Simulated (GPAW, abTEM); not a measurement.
# Does bonding show in the electron microscope? PtSe2 monolayer

Question: image and diffraction simulations usually add up neutral spherical atoms. How large is the error for a PtSe2 monolayer, in scanning-probe images and phase-contrast images?

The sheet lies in the middle of a cell with vacuum above and below. All numbers are calculated.

**1. Relax the structure**

The density hangs on the geometry, so the atoms and the in-plane cell are relaxed first, with the symmetry held. The cutoff is set higher than for the density because stress converges slowly with plane waves.

Settings: GPAW 26.7.0, PBE, 750 eV, 7×7×1 k-points, Fermi–Dirac width 0.05 eV, BFGS to 0.02 eV/Å.

```text
cell
1.0
     3.750000000    0.000000000    0.000000000
    -1.875000000    3.247595264    0.000000000
     0.000000000   -0.000000000   11.820000000
Pt Se
1 2
Direct
0.000000000 0.000000000 0.500000000
0.666666667 0.333333333 0.610829103
0.333333333 0.666666667 0.389170897
```

```console
$ OMP_NUM_THREADS=1 mpirun -n 4 gpaw python run.py > gpaw.log
```

```text
BFGS:    0      -14.578894        0.029173
BFGS:    1      -14.578922        0.022150
BFGS:    2      -14.578951        0.003579
cell  3.7480 3.7480 11.8200  90.00 90.00 120.00
volume 143.799 A^3, largest force 0.004 eV/A, largest stress 0.01 GPa
```

After 2 steps the area has changed by -0.1 % and the energy by 0.000 eV; the largest stress left is 0.01 GPa (averaged over the vacuum too). It took 31 s on 4 cores of Arm Neoverse N1 (shared host), peak memory 1 GiB.

Shortest distances after relaxation: Pt–Se 2.529 Å, Se–Se 3.397 Å, Pt–Pt 3.748 Å.

**2. Density and charge transfer**

Fast electrons feel the potential of the nuclei and of all the electrons, so the PAW density is rebuilt with its core regions. Subtracting spherical free atoms from the same code cancels the cores and leaves the deformation density Δρ, the part due to bonding.

Settings: PBE, 600 eV, 8×8×1 k-points, Fermi–Dirac width 0.05 eV; primitive cell of 3 atoms.

```console
$ OMP_NUM_THREADS=1 mpirun -n 4 gpaw python run.py > gpaw.log
```

```text
|iter:   1|       0s |  -15.519660 | +0.19 |       |
|iter:   2|       1s |  -15.170013 | -1.41 | -1.11 |
|iter:   3|       2s |  -14.609871 | -1.23 | -1.17 |
...
|iter:  10|       9s |  -14.575173c| -6.32 | -4.84c|
|iter:  11|      10s |  -14.575173c| -6.94 | -5.34c|
|iter:  12|      11s |  -14.575173c| -7.47c| -6.00c|
```

```text
grid (48, 48, 140)  electrons 146.000  moved by bonding 0.753 e
deformation density beyond 0.5 A of the nuclei: max 0.292, min -0.722 e/A^3
atom        x       y       z   Voronoi charge  moment
Pt1    0.0000  0.0000  0.5000      0.091       0.00
Se2    0.6667  0.3333  0.6108     -0.046       0.00
Se3    0.3333  0.6667  0.3892     -0.046       0.00
mean inner potential of superposed free atoms 8.429 V
total magnetic moment 0.000 muB
```

Deformation density in a plane through the shortest contact of the Pt atom at the origin, in 0.01 e/Å³ (clipped at ±99); x from -1.6 to 4.1 Å, y from 2.4 down to -2.4 Å:

```text
  6  10  -3   .   .   0  -2  -2  -1  -1   0   0   0   0   0   0
  5   4  -5  -6  -3  -2  -2  -2  -1  -1  -1   0   0   0   0   0
  2   1   1   6  10   6   2   0  -1  -1  -1  -1   0   0   0   0
  1   1   3   7   7   5   2   1   0  -1  -2  -1   0   0   0   0
  1   3   1  -6 -30  -9   0   2   2  -1  -3   1   3   1   0   0
  5   6  -5  -2   .   5  -9   2   8   1  -2   .   5   2  -1  -1
 10   8 -25 -56   .   . -51   0  12   1   .   .   1  -1  -2  -1
  7   6  -7   0   .  -7  -6   2   7  -2  -7   .  -3  -3  -2  -1
  1   3   1  -3 -28 -15  -1   2   2   0   1   6   6   1  -1  -1
 -1   0   2   4   6   8   5   2   1   2   7  11   8   4   1   0
 -1  -1   1   4   9   8   2   1   2   2   0 -12  -9   0   2   2
 -1  -1  -2  -2  -2  -5  -7   1   6   0  -2 -50 -28   0   0   7
 -1  -1  -2  -1   .   .  -4   6  11 -10 -53   .   . -59  -8  11
```

Atoms in or within 0.15 Å of the plane: Pt (0.0, 0.0), Se (2.5, 0.0) Å. Dots mark points within about 0.45 Å of a nucleus; large values next to them are atomic features.

Se gains most (-0.05 e) and Pt loses most (+0.09 e), as electronegativity suggests. Such charges fall far short of formal ones, since overlapping free atoms already put density on their neighbours. Along the shortest contact from the Pt atom at the map's origin, Pt–Se at 2.53 Å, Δρ is +0.10 e/Å³ at the midpoint and highest, +0.12, 1.46 Å from Pt (points within 0.5 Å of a nucleus left out): a bond charge, the mark of covalency, pulled towards Se. At the midpoints of other shortest contacts it is +0.01 (Se–Se, 3.40 Å) e/Å³. Point values carry grid noise of about 0.01 e/Å³. The printed inner potential is divided by a volume that includes the vacuum. The run needed 12 iterations, 18 s.

**3. Which functional?**

The same geometry is run with other functionals, to see whether the bonding signal is larger than the spread between approximations. Free atoms are LDA for LDA and PBE otherwise; meta-GGAs and hybrids keep PBE cores. Any other changed setting is in the row's label.

| run | q(Se) (e) | moved (e) | time |
| --- | --- | --- | --- |
| PBE | -0.046 | 0.753 | 18 s |
| LDA | -0.038 | 0.723 | 17 s |
| r2SCAN | -0.054 | 0.777 | 2 min |

The charge moved by bonding spans 0.723 to 0.777 e. Times are from shared hosts.

**4. Scanning probe: integrated centre of mass and ABF**

The integrated centre-of-mass signal follows the projected potential of a thin sample, so it responds to any shift of charge; annular bright field is given beside it. The probe is focused on the sheet.

Settings: abTEM 1.0.9, 80 kV, 4×2×1 cells, grid 108×94, 12 slices, atoms at rest, semi-angle 30 mrad, ABF 15–30 mrad, Gaussian source blur σ = 0.25 Å; iCOM in arbitrary units. Columns, named by their atoms per repeat: Pt (0.00, 0.00), Se (1.87, 1.08), void (2.50, 0.00) Å; 'void' is a point in the widest open channel.

```csv
column,"iCOM − void, atoms",bonded,change (%),"ABF, atoms (%)",bonded (%)
Pt,0.0352,0.0356,+1.3,66.76,66.73
Se,0.0209,0.0209,-0.1,70.62,70.62
```

Against the void, Se changes by -0.1 % and Pt by +1.3 %. The order follows the charges (means per atom -0.05 and +0.09 e): this fits screening by gained electrons and unscreening by lost ones, though Voronoi charges are only a rough guide. At these points the largest ABF change is 0.027 % of the beam. Time: 13 s.

**5. Phase-contrast images through focus**

Defocus sets how strongly, and with which sign, the lens passes each spatial frequency; bonding changes the potential mostly at the lowest ones. Defocus counts from the exit plane, 5.4 Å below the sheet's middle.

Settings: abTEM 1.0.9, 80 kV, 3×2×1 cells, grid 141×164, 12 slices, atoms at rest, Cs 2 μm, focal spread 20 Å, aperture 35 mrad; positive defocus is underfocus. Intensity relative to vacuum, independent atoms / with bonding. Columns, named by their atoms per repeat: Pt (0.00, 0.00), Se (1.87, 1.08), void (2.50, 0.00) Å; 'void' is a point in the widest open channel.

| defocus (Å) | Pt | Se | void |
| --- | --- | --- | --- |
| -200 | 1.506 / 1.510 | 1.433 / 1.435 | 0.766 / 0.765 |
| -130 | 0.673 / 0.676 | 0.552 / 0.548 | 1.198 / 1.199 |
| 20 | 0.661 / 0.659 | 0.816 / 0.816 | 1.112 / 1.113 |
| 130 | 1.387 / 1.384 | 1.513 / 1.519 | 0.763 / 0.762 |
| 200 | 0.676 / 0.672 | 0.644 / 0.643 | 1.182 / 1.183 |

The largest change at any listed point, and its share of that image's contrast range (maximum minus minimum): 0.004 (1 %) at -200 Å, 0.004 (1 %) at -130 Å, 0.002 (0 %) at 20 Å, 0.006 (1 %) at 130 Å, 0.004 (1 %) at 200 Å.

**6. Answer**

Putting the DFT potential in place of independent atoms changes iCOM column contrast by -0.1 to +1.3 % and phase contrast by up to 1 % of its range. The shortest bond, Pt–Se, has Δρ = +0.10 e/Å³ at its midpoint, a covalent bond charge. Limits: the bonding term is static and added to Lobato atoms; no inelastic scattering.

[Outputs are excerpts: Python notices, other lines and further rows are left out; steps that failed or that the build refused (PBEsol, TPSS) are not shown.]

[Logs are printed without paths, hosts, clocks, repeated set-up lines and the standing remarks that a program may print on its own settings, such as how far it seeks lower states.]
